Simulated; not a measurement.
# From PBE to G0W0: GeSe (puckered)

Wanted: the gap of GeSe (puckered) with a many-body correction, and the time that it takes.

Main program and level: unnamed code; PBE, then G0W0 on it, plane waves, PAW.

### Step 1. The starting structure

The cell holds 4 atoms: 2 Ge and 2 Se. Its edges and angles: a = 4.390 Å, b = 3.830 Å, c = 32.800 Å, α = 90.0°, β = 90.0°, γ = 90.0°. Vacuum lies along c.

The start is a generated structure, not a measured one. The default PAW set here is soft_2. Its files were made with PBE. The Coulomb interaction is cut off across the vacuum.

### Step 2. Relaxing the structure

The structure is relaxed first.

This step: DFT, PBE-D3(BJ), plane waves, PAW.

input.yaml reads:

```yaml
crystal:
  lattice:
    - [4.39, 0.0, 0.0]
    - [0.0, 3.83, 0.0]
    - [0.0, 0.0, 32.8]
  atoms:
    - { symbol: Ge, position: [0.11, 0.25, 0.4574064024] }
    - { symbol: Ge, position: [0.61, 0.75, 0.5425935976] }
    - { symbol: Se, position: [0.498, 0.75, 0.4659911585] }
    - { symbol: Se, position: [0.998, 0.25, 0.5340088415] }
  periodic: [true, true, false]
kpoints:
  mp_grid: { grid: [6, 6, 1] }
hamiltonian:
  xc: pbe
  dispersion: d3bj
scf:
  occupations: { method: fermi_dirac, width: 0.02 }
relax:
  f_tol: 0.01
  max_steps: 100
  cell: {}
```

The run is started by

```bash
$ dft run input.yaml --threads 3 --pin off --max-ram 92160MiB --backend cuda --events-out ev --progress --plain --runs-dir out --devices 1 --max-vram 13GiB
```

Numbers of over 12 decimals in the logs are rounded to 6 here.

Output:

```text
GPUs: using 1 of 1 available (devices: 1).
Engine: dft, x86_64-unknown-linux-gnu
Pseudopotentials: kind: paw
Pseudopotential: Ge, paw, valence charge 14, recommended cutoff 420 eV (normal), Ge.paw
Pseudopotential: Se, paw, valence charge 16, recommended cutoff 420 eV (normal), Se.paw
Functional definition: PBE
  parameter kappa = 0.804
  parameter beta = 0.066725
  exchange = pbe_x(kappa = kappa, mu = beta*pi^2/3)
  correlation = pbe_c(beta = beta)
device memory: the entry about to start is reckoned to put 4.6 GiB on a device that reports 22.1 GiB free (of which the cap on the GPU budget leaves the run 13.0 GiB)
GPU FFT provider: cuFFT
GPU libraries: cuBLAS 13.8.2, cuFFT 12.4.0, cuSOLVER 12.3.4
Crystal: 4 atoms, lattice volume = 551.489 Å³
Basis set: ecut = 420 eV, 10819 PW (Γ), exchange–correlation on 60×54×450 points (8 copies of the dense FFT grid, shifted against one another)
Bands: 36, of which v1, the nominal top of the filled ones, is band 30 counted from 1 (29 counted from 0)
Symmetry: 4 space group operations
Space group: Pmn21 (ITA 31), of the structure as read, at distance tolerance 8.2e-5 Å
k-points: 16 of 36 (time reversal used)
Non-local potential: Ge, projectors of the file, l = 0: 2, l = 1: 2, l = 2: 3, l = 3: 1
Non-local potential: Se, projectors of the file, l = 0: 2, l = 1: 2, l = 2: 3, l = 3: 1
PAW form: soft (Blöchl's): semilocal exchange-correlation on the pseudo side does not see the compensation charge
PAW one-centre angular grid: Ge, 590 points (default); XC on 64 Gauss nodes
PAW one-centre angular grid: Se, 590 points (default); XC on 64 Gauss nodes
Initial density: superposition of atomic densities (neutral atoms: chi_scale 0, normalization atom), corrected by the library's trained network
Initial wavefunctions: pseudopotential atomic-orbital guess
GPU buffer pool allocated for 182250 grid points (all kernels)
GPU transforms: local potential and band sums: pruned to the plane-wave sphere, on 30×25×225
Functional: x = pbe(κ = 0.804, μ = 0.219515), c = pbe(β = 0.066725)
SCF iter   1: F=—  HF=-19529.802015 eV  |F-HF|=—  |Δ(HF+E_count)|=         —  Δρ=8.60e-4  dr2=6.69e-3  ethr=1.77e-3  ⟨swp⟩=10.9  Hψ=2910  notcnv=0
preconditioner: auto → Resta (q_TF=auto, 1.885 Å⁻¹)  ε∞=1.6  [insulator: Δε(μ)=1.188 eV  Ē_g=8.930 eV  σ=0.020 eV  W_gap=1.00  n_scr=62 (ndim 8)  ℏωp=7.1 eV  f_vac=0.795  D(μ)=0.00/eV (n_scr^D=0)  ε∞_Penn≈1.6  vacuum switching on, ρ_ref=5.8e-3 e/Å³]
SCF iter   2: F=—  HF=-19529.798465 eV  |F-HF|=—  |Δ(HF+E_count)|=   3.55e-3  Δρ=3.91e-4  dr2=1.26e-3  ethr=1.12e-5  ⟨swp⟩=3.4  Hψ=1300  notcnv=0  defer=29
SCF iter   3: F=—  HF=-19529.798910 eV  |F-HF|=—  |Δ(HF+E_count)|=   4.46e-4  Δρ=1.50e-4  dr2=2.12e-4  ethr=2.11e-6  ⟨swp⟩=3.4  Hψ=1058  notcnv=0  defer=29
SCF iter   4: F=—  HF=-19529.798939 eV  |F-HF|=—  |Δ(HF+E_count)|=   2.84e-5  Δρ=5.53e-5  dr2=3.35e-5  ethr=3.53e-7  ⟨swp⟩=2.4  Hψ=893  notcnv=0  defer=29
SCF iter   5: F=—  HF=-19529.798956 eV  |F-HF|=—  |Δ(HF+E_count)|=   1.70e-5  Δρ=1.65e-5  dr2=1.68e-6  ethr=5.58e-8  ⟨swp⟩=3.1  Hψ=1136  notcnv=0  defer=29
SCF iter   6: F=—  HF=-19529.798958 eV  |F-HF|=—  |Δ(HF+E_count)|=   2.18e-6  Δρ=6.04e-6  dr2=1.94e-7  ethr=2.80e-9  ⟨swp⟩=4.0  Hψ=1302  notcnv=0  defer=29
SCF iter   7: F=-19529.798959 eV  HF=-19529.798959 eV  |F-HF|=2.63e-8  |Δ(HF+E_count)|=   5.39e-7  Δρ=1.22e-6  dr2=8.04e-9  ethr=1.67e-10  ⟨swp⟩=6.0  Hψ=2244  notcnv=0
SCF 1 converged in 7 iterations: F = -19529.798959 eV  dr2 = 8.04e-9
  greatest PAW one-centre occupation: 1.000 electrons in one spin orbital (limit 2), on the Se atom at site 2 (counted from 0), in its partial waves of l = 2
relax step   1: F+E_penalty+E_count = -19529.79895860 eV  Δ(F+E_penalty+E_count) = +0.000e0 eV  max|allowed force component| = 1.679e-1 eV/Å  Δτ_max = 0.0000 Å  P = +0.671 N/m  Ω = 551.489 Å³  fix = [c, alpha, beta]  reactions: c +0.000 N/m  (7 SCF iters, dr2 threshold 1.00e-7 eV, accepted)
[... from here on, the SCF cycles and remarks between the steps are left out ...]
relax step   2: F+E_penalty+E_count = -19529.84120190 eV  Δ(F+E_penalty+E_count) = -4.224e-2 eV  max|allowed force component| = 1.009e-1 eV/Å  Δτ_max = 0.0803 Å  P = +0.192 N/m  Ω = 557.083 Å³  energy of the carried Pulay correction = -1.122e-4 eV  fix = [c, alpha, beta]  reactions: c +0.000 N/m  (6 SCF iters, dr2 threshold 4.00e-7 eV, accepted)
relax step   3: F+E_penalty+E_count = -19529.82957951 eV  Δ(F+E_penalty+E_count) = +1.162e-2 eV  max|allowed force component| = 2.305e-1 eV/Å  Δτ_max = 0.1953 Å  P = -0.512 N/m  Ω = 558.592 Å³  energy of the carried Pulay correction = -1.423e-4 eV  fix = [c, alpha, beta]  (6 SCF iters, dr2 threshold 4.00e-7 eV, rejected (line search))
relax step   4: F+E_penalty+E_count = -19529.85570801 eV  Δ(F+E_penalty+E_count) = -1.451e-2 eV  max|allowed force component| = 9.628e-2 eV/Å  Δτ_max = 0.0870 Å  P = +0.933 N/m  Ω = 542.873 Å³  energy of the carried Pulay correction = +1.752e-4 eV  fix = [c, alpha, beta]  reactions: c +0.000 N/m  (10 SCF iters, accepted)
relax step   5: F+E_penalty+E_count = -19529.87123285 eV  Δ(F+E_penalty+E_count) = -1.552e-2 eV  max|allowed force component| = 5.952e-2 eV/Å  Δτ_max = 0.0517 Å  P = +0.079 N/m  Ω = 550.478 Å³  energy of the carried Pulay correction = +2.043e-5 eV  fix = [c, alpha, beta]  reactions: c -0.000 N/m  (6 SCF iters, dr2 threshold 4.00e-7 eV, accepted)
relax step   6: F+E_penalty+E_count = -19529.87072162 eV  Δ(F+E_penalty+E_count) = +5.112e-4 eV  max|allowed force component| = 8.354e-2 eV/Å  Δτ_max = 0.0267 Å  P = -0.426 N/m  Ω = 552.551 Å³  energy of the carried Pulay correction = -2.139e-5 eV  fix = [c, alpha, beta]  (6 SCF iters, dr2 threshold 2.21e-7 eV, rejected (line search))
relax step   7: F+E_penalty+E_count = -19529.87328507 eV  Δ(F+E_penalty+E_count) = -2.052e-3 eV  max|allowed force component| = 8.484e-2 eV/Å  Δτ_max = 0.0203 Å  P = +0.068 N/m  Ω = 551.934 Å³  energy of the carried Pulay correction = -8.959e-6 eV  fix = [c, alpha, beta]  reactions: c +0.000 N/m  (9 SCF iters, accepted)
relax step   8: F+E_penalty+E_count = -19529.87486821 eV  Δ(F+E_penalty+E_count) = -1.583e-3 eV  max|allowed force component| = 3.906e-3 eV/Å  Δτ_max = 0.0099 Å  P = -0.008 N/m  Ω = 551.038 Å³  energy of the carried Pulay correction = +9.106e-6 eV  fix = [c, alpha, beta]  reactions: c -0.000 N/m  (5 SCF iters, dr2 threshold 4.00e-7 eV, accepted)
relax step   9: F+E_penalty+E_count = -19529.87485951 eV  Δ(F+E_penalty+E_count) = +8.705e-6 eV  max|allowed force component| = 3.938e-3 eV/Å  Δτ_max = 0.0000 Å  P = -0.007 N/m  Ω = 551.038 Å³  fix = [c, alpha, beta]  reactions: c -0.000 N/m  stress off target by 2.45e-2 N/m on what of the cell is left free  SCF on the basis re-selected at this cell (its energy is not comparable with the rows above)  (7 SCF iters)
basis re-selected at this cell: Δ(F+E_penalty+E_count) = +8.705e-6 eV, ΔP = +0.001 N/m vs the last step (what re-selecting the basis moved, of the pressure what is left beyond the Pulay correction that the steps carried, after the strain that the cell walked since its last selection, with what the two solves' SCF thresholds leave and, on support functions, any second-order correction that the steps lacked; it is no m [...]
SCF converged after 7 iterations
Free energy (F): -19529.874860 eV
Harris-Foulkes:  -19529.874860 eV  (|F-HF|=4.57e-9)
Internal energy: -19529.874860 eV  (E = F + TS)
E sigma→0 (E₀):  -19529.874860 eV
Fermi energy:    -3.892019 eV
--- Per-component energies (eV) ---
  E_band       = -1825.380011
  E_kinetic    = 454.165293
  E_local      = -138656.737038  (includes V_loc(G=0)·N_el)
  E_nonlocal   = -363.391269
  E_hartree    = 68616.322629
  E_xc         = -358.165233
  E_vxc        = -323.082996  (∫ρ·V_xc dr)
  E_paw        = -7851.996262  (= ΣΔE_a)
  E_vpaw       = -168.978037  (= ΣTr[D̂ρ^β])
  E_aug_tail   = -0.000623  (compensation charges beyond the density's cutoff)
  E_ewald      = 58630.869242
  E_disp       = -0.941597  (pairwise vdW)
  E_smearing   = -0.000000  (= −TS)
  E_closure    = -0.000000  (closes the sum)
  Σ components = -19529.874860   (vs F -19529.874860, Δ=0.00e0)
--- Forces (eV/Å), atoms counted from 1 ---
  atom   1  Ge     0.00126732    -0.00000000    -0.00279878
  atom   2  Ge     0.00126732    -0.00000000     0.00279878
  atom   3  Se    -0.00126742     0.00000000    -0.00393794
  atom   4  Se    -0.00126742     0.00000000     0.00393794
  max |Σ_I F_I| component: 2.07e-7 eV/Å
--- 2D stress c σ (N/m, compression-positive) ---
       -0.024535      -0.000000       0.000000
       -0.000000       0.010618       0.000000
        0.000000       0.000000      -0.000000
  P = ½ c Tr σ = -0.0070 N/m
--- Band table (eV; the first three rows and the last of 16) ---
  k-point 0: bands = [... 26 lower, -7.7656, -6.4037, -6.3702, -5.2770, -2.9373, -1.7081 (-1.7081°), -1.0135 (-1.0135°), -0.4371 (-0.4384°), ... 2 higher]
  k-point 1: bands = [... 26 lower, -7.5510, -6.5091, -5.8134, -5.3674, -2.8895, -1.6764 (-1.6764°), -1.2302 (-1.2302°), -1.0768 (-1.0768°), ... 2 higher]
  k-point 2: bands = [... 26 lower, -7.0670, -6.3814, -5.6736, -5.1251, -3.1138, -2.5633, -2.4904, -1.7422, ... 2 higher]
  k-point 15: bands = [... 26 lower, -8.2593, -8.2593, -6.3681, -6.3681, -1.3412, -1.3412, 0.5694, 0.5694, ... 2 higher]
  ° read free of the cell's end (the report's vacuum.weakly_bound_levels)
--- Relaxed structure (8 steps of the walk, 6 accepted, 1 SCFs on fresh bases) ---
  F+E_penalty+E_count = -19529.87485951 eV   max|allowed force component| = 3.938e-3 eV/Å   (the final SCF, on the basis selected at the relaxed cell)
  cell:  # Å, volume = 551.0381 Å³
    - [4.248454, -7.913126175582836e-18, 0]
    - [-6.903706891226028e-18, 3.954366, 0]
    - [0, 0, 32.8]
  atoms:
    - { symbol: Ge, position: [0.095898, 0.250000, 0.463052] }
    - { symbol: Ge, position: [0.595898, 0.750000, 0.536948] }
    - { symbol: Se, position: [0.512102, 0.750000, 0.460408] }
    - { symbol: Se, position: [1.012102, 0.250000, 0.539592] }
```

It took 50 s on 1 × NVIDIA H100 80GB HBM3 (shared by 6 runs) with 3 threads of AMD EPYC 7R13 (Zen 3), shared host; peak memory 1.1 GiB.

Step by step:

| step | energy less that of the first step (eV) | largest force component (eV/Å) | volume (Å³) |
| --- | --- | --- | --- |
| 1 | 0.0000 | 0.1679 | 551.49 |
| 2 | -0.0422 | 0.1009 | 557.08 |
| 3 | -0.0306 | 0.2305 | 558.59 |
| 4 | -0.0567 | 0.0963 | 542.87 |
| 5 | -0.0723 | 0.0595 | 550.48 |
| 6 | -0.0718 | 0.0835 | 552.55 |
| 7 | -0.0743 | 0.0848 | 551.93 |
| 8 | -0.0759 | 0.0039 | 551.04 |
| 9* | -0.0759 | 0.0039 | 551.04 |

Relaxation steps marked * repeat the geometry before them on a plane-wave basis chosen anew for their cell, so energy and pressure can jump there. Relaxation steps 3, 6 were tried and not accepted.

Forces are held to the 4 operations that the run works with; a distortion that breaks them can't arise in this run.

| cell as run | before | after | change |
| --- | --- | --- | --- |
| a (Å) | 4.390 | 4.248 | -3.2 % |
| b (Å) | 3.830 | 3.954 | +3.2 % |

The atoms that moved most (Å, along periodic axes as changes of fractional coordinates times the final cell, across vacuum about the mean position):

| atom | dx | dy | dz | length |
| --- | --- | --- | --- | --- |
| Ge2 | -0.060 | 0.000 | -0.185 | 0.195 |
| Ge1 | -0.060 | 0.000 | 0.185 | 0.195 |
| Se4 | 0.060 | 0.000 | 0.183 | 0.193 |
| Se3 | 0.060 | 0.000 | -0.183 | 0.193 |

The relaxed structure:

```cif
data_structure
_symmetry_space_group_name_H-M 'P 1'
_symmetry_Int_Tables_number 1
_cell_length_a 4.2485
_cell_length_b 3.9544
_cell_length_c 32.8000
_cell_angle_alpha 90.000
_cell_angle_beta 90.000
_cell_angle_gamma 90.000
_cell_volume 551.04
loop_
_atom_site_label
_atom_site_type_symbol
_atom_site_fract_x
_atom_site_fract_y
_atom_site_fract_z
_atom_site_occupancy
Ge1 Ge 0.09590 0.25000 0.46305 1
Ge2 Ge 0.59590 0.75000 0.53695 1
Se3 Se 0.51210 0.75000 0.46041 1
Se4 Se 0.01210 0.25000 0.53959 1
```

The program's warnings for this run: band table not solved further.

### Step 3. Bands along the symmetry lines

Levels along a band path and on the mesh show where this functional puts the band edges.

This step: DFT, PBE, plane waves, PAW.

The cell differs from the one that the last finished run ended in (c 32.800 → 28.400 Å).

input.yaml reads:

```yaml
crystal:
  lattice:
    - [4.2484537565, 0.0, 0.0]
    - [0.0, 3.9543661271, 0.0]
    - [0.0, 0.0, 28.4]
  atoms:
    - { symbol: Ge, position: [0.0958981502, 0.25, 0.4573275073] }
    - { symbol: Ge, position: [0.5958981502, 0.75, 0.5426724927] }
    - { symbol: Se, position: [0.5121018498, 0.75, 0.4542737325] }
    - { symbol: Se, position: [1.0121018498, 0.25, 0.5457262675] }
  periodic: [true, true, false]
kpoints:
  mp_grid: { grid: [4, 6, 1] }
  band_path:
    path: [[0, 0, 0], [0.5, 0, 0], [0.5, 0.5, 0], [0, 0.5, 0], [0, 0, 0]]
    npoints: 10
hamiltonian:
  xc: pbe
scf:
  occupations: { method: fermi_dirac, width: 0.02 }
  n_extra_bands: 5
output:
  eigenvalues: true
  forces: true
  stress: true
  write_density: true
  write_potential: true
  elf: true
  volumetric_format: npy
```

Output:

```text
[...]
GPUs: using 1 of 1 available (devices: 1).
[...]
GPU FFT provider: cuFFT
GPU libraries: cuBLAS 13.8.2, cuFFT 12.4.0, cuSOLVER 12.3.4
Crystal: 4 atoms, lattice volume = 477.118 Å³
Basis set: ecut = 420 eV, 9305 PW (Γ), exchange–correlation on 60×54×384 points (8 copies of the dense FFT grid, shifted against one another)
Bands: 35, of which v1, the nominal top of the filled ones, is band 30 counted from 1 (29 counted from 0)
Symmetry: 4 space group operations
[...]
k-points: 12 of 24 (time reversal used)
[...]
GPU buffer pool allocated for 155520 grid points (all kernels)
[...]
SCF iter   1: F=—  HF=-19528.960119 eV  |F-HF|=—  |Δ(HF+E_count)|=         —  Δρ=1.06e-3  dr2=2.46e-2  ethr=1.77e-3  ⟨swp⟩=9.9  Hψ=2038  notcnv=0
[...]
SCF iter   7: F=-19528.950738 eV  HF=-19528.950738 eV  |F-HF|=6.22e-8  |Δ(HF+E_count)|=   6.30e-7  Δρ=1.68e-6  dr2=1.70e-8  ethr=1.67e-10  ⟨swp⟩=20.8  Hψ=3906  notcnv=0
SCF 1 converged in 7 iterations: F = -19528.950738 eV  dr2 = 1.70e-8
  Residual-converged pass: ⟨swp⟩=1.1  Hψ=469  notcnv=0  max |occ|·‖R‖ = 7.0e-9 eV (tolerance 1.0e-8 eV)  dr2=1.70e-8  dr2_onsite=2.71e-9  max |Δocc| = 0.0e0
[...]
NSCF: frozen V_eff on 41 k-points
WARN: The input density's exchange-correlation potential varies sharply where the density is thin. Do not read a vacuum level from v_tot or v_xc, or from such a field of the output density. On a cell that repeats whose density bears no net charge and no dipole along the vacuum's axis use v_es (v_loc + v_h of the components); under efield.dipole_correction with no amplitude use v_es + v_field, which holds any external [...]
SCF converged after 7 iterations
Free energy (F): -19528.950738 eV
[...]
Internal energy: -19528.950738 eV  (E = F + TS)
E sigma→0 (E₀):  -19528.950738 eV
Fermi energy:    -4.028223 eV
[...]
--- Forces (eV/Å), atoms counted from 1 ---
  atom   1  Ge    -0.02667487    -0.00000000    -0.00319230
  atom   2  Ge    -0.02667487    -0.00000000     0.00319230
  atom   3  Se     0.02667509     0.00000000    -0.02986652
  atom   4  Se     0.02667509     0.00000000     0.02986652
  max |Σ_I F_I| component: 4.32e-7 eV/Å
--- 2D stress c σ (N/m, compression-positive) ---
        0.207351      -0.000000       0.000000
       -0.000000       0.404344       0.000000
        0.000000       0.000000       0.000000
  P = ½ c Tr σ = 0.3058 N/m
--- Band table (eV; the first three rows and the last of 12) ---
  k-point 0: bands = [... 26 lower, -7.7663, -6.4065, -6.3732, -5.2798, -2.9356, -1.7075 (-1.7075°), -1.0125 (-1.0125°), -0.4318, ... 1 higher]
  k-point 1: bands = [... 26 lower, -7.5510, -6.5127, -5.8149, -5.3697, -2.8879, -1.6744 (-1.6744°), -1.2274 (-1.2274°), -1.0771, ... 1 higher]
  k-point 2: bands = [... 26 lower, -7.0678, -6.3853, -5.6739, -5.1255, -3.1115, -2.5625, -2.4874, -1.7421, ... 1 higher]
  k-point 11: bands = [... 26 lower, -8.2610, -8.2610, -6.3691, -6.3691, -1.3407, -1.3407, 0.5701, 0.5701, ... 1 higher]
  ° read free of the cell's end (the report's vacuum.weakly_bound_levels)
```

Wall time 8.7 s (1 × NVIDIA H100 80GB HBM3 (shared by 6 runs) with 3 threads); peak memory 1.1 GiB; 15 s of CPU time.

Reading the cycles: dr2 is the Hartree energy of the density residual (eV), the measure of convergence; HF is the Harris–Foulkes estimate of the energy, which meets the free energy F at convergence.

This step gave:

```yaml
filled_bands: 30
gap: 1.113 eV
valence_top_at: k = (0.400, 0.000, 0.000)
conduction_bottom_at: k = (0.000, 0.400, 0.000)
least_direct_gap: 1.129 eV
cell_height: 28.4 Å
thickness_between_outer_atoms: 2.597 Å
ionisation_potential_top_face: 4.474 eV
electron_affinity_top_face: 3.361 eV
```

Over mesh and path the gap is 1.113 eV, from k = (0.400, 0.000, 0.000) to k = (0.000, 0.400, 0.000). The least direct gap found is 1.129 eV, at k = (0.400, 0.000, 0.000). On the 4×6×1 mesh alone the same run gives 1.831 eV, so that mesh misses an edge of PBE: 1.831 − 1.113 = +0.718 eV. The program's warnings for this run: xc potential rough in thin density.

The electronic bands at the labelled points (eV, zero at the top of the highest nominally filled band):

| point | band 27 | band 28 | band 29 | band 30 | band 31 | band 32 | band 33 | band 34 |
| --- | --- | --- | --- | --- | --- | --- | --- | --- |
| Γ | -3.29 | -1.93 | -1.90 | -0.81 | 1.54 | 2.77 | 3.46 | 4.04 |
| halfway | -2.65 | -1.74 | -1.20 | -0.73 | 1.74 | 2.07 | 2.73 | 3.03 |
| X | -2.01 | -2.01 | -0.47 | -0.47 | 1.56 | 1.56 | 2.22 | 2.22 |
| halfway | -2.84 | -2.84 | -1.52 | -1.52 | 2.87 | 2.87 | 3.51 | 3.51 |
| S | -3.79 | -3.79 | -1.90 | -1.90 | 3.13 | 3.13 | 5.04 | 5.04 |
| halfway | -2.99 | -2.99 | -1.68 | -1.68 | 2.72 | 2.72 | 3.32 | 3.32 |
| Y | -2.20 | -2.20 | -0.87 | -0.87 | 1.40 | 1.40 | 1.81 | 1.81 |
| halfway | -2.84 | -1.97 | -1.04 | -0.98 | 1.70 | 2.02 | 2.58 | 3.30 |
| Γ | -3.29 | -1.93 | -1.90 | -0.81 | 1.54 | 2.77 | 3.46 | 4.04 |

Valence density in the ca plane at fractional y = 0.250, with atoms of Ge and Se within 0.2 Å of it. It is the smooth field of the valence electrons, not physical close to the nuclei.

Ten steps, logarithmic in the rise over the least value, from '0' (0 e/Å³) to '9' (39 e/Å³), each cell a mean:
```
00000000000000000000123211125763100000000000
00000000000000000000011100012331100000000000
00000000000000000000000000001110000000000000
00000000000000000000000000000000000000000000
00000000000000000000000000000000000000000000
00000000000000000000000000000000000000000000
00000000000000000000000000000000000000000000
00000000000000000000011110001110000000000000
00000000000000000000136521112221000000000000
00000000000000000000269841124663100000000000
00000000000000000000248731137984100000000000
```
Columns run along c (16.0 Å, from fractional 0.17 to 0.74 of the cell), rows up along a (4.2 Å). Atoms in or near the plane, at fractional coordinates: Ge at (0.46, 0.10), Se at (0.55, 0.01).

Electrostatic potential energy in the ca plane at fractional y = 0.250, with atoms of Ge and Se within 0.2 Å of it. With pseudopotentials it is smooth inside the atoms' cores, unlike the true potential.

Ten even steps from '0' (-26 eV) to '9' (0 eV), each cell a mean:
```
99999999999999999998620037712431699999999999
99999999999999999999876678861014899999999999
99999999999999999999998899987678999999999999
99999999999999999999999999999999999999999999
99999999999999999999999999999999999999999999
99999999999999999999999999999999999999999999
99999999999999999999887789999999999999999999
99999999999999999998741257888788999999999999
99999999999999999997300005763125899999999999
99999999999999999997100003621321699999999999
99999999999999999997200004613551599999999999
```
Columns run along c (16.0 Å, from fractional 0.17 to 0.74 of the cell; values clipped at the 3rd and 97th percentile), rows up along a (4.2 Å). Atoms in or near the plane, at fractional coordinates: Ge at (0.46, 0.10), Se at (0.55, 0.01).

(Part 1 of 2 ends here.)

[Paths, hosts, dates, memory and timing lines, banners, echoed tables and standing remarks are left out of the program output.]

[Logs are printed without paths, hosts, clocks, repeated set-up lines and the standing remarks that a program may print on its own settings, such as how far it seeks lower states.]

[Runs of the session that timed out or met a known fault of the program may be left out.]

[Cells called generated may have been cut or substituted from an entry of the Crystallography Open Database or the Materials Project.]

[Hosts, paths, dates, database ids (printed as entryN), source tags and the programs' standing remarks are cut or masked in the printed files.]
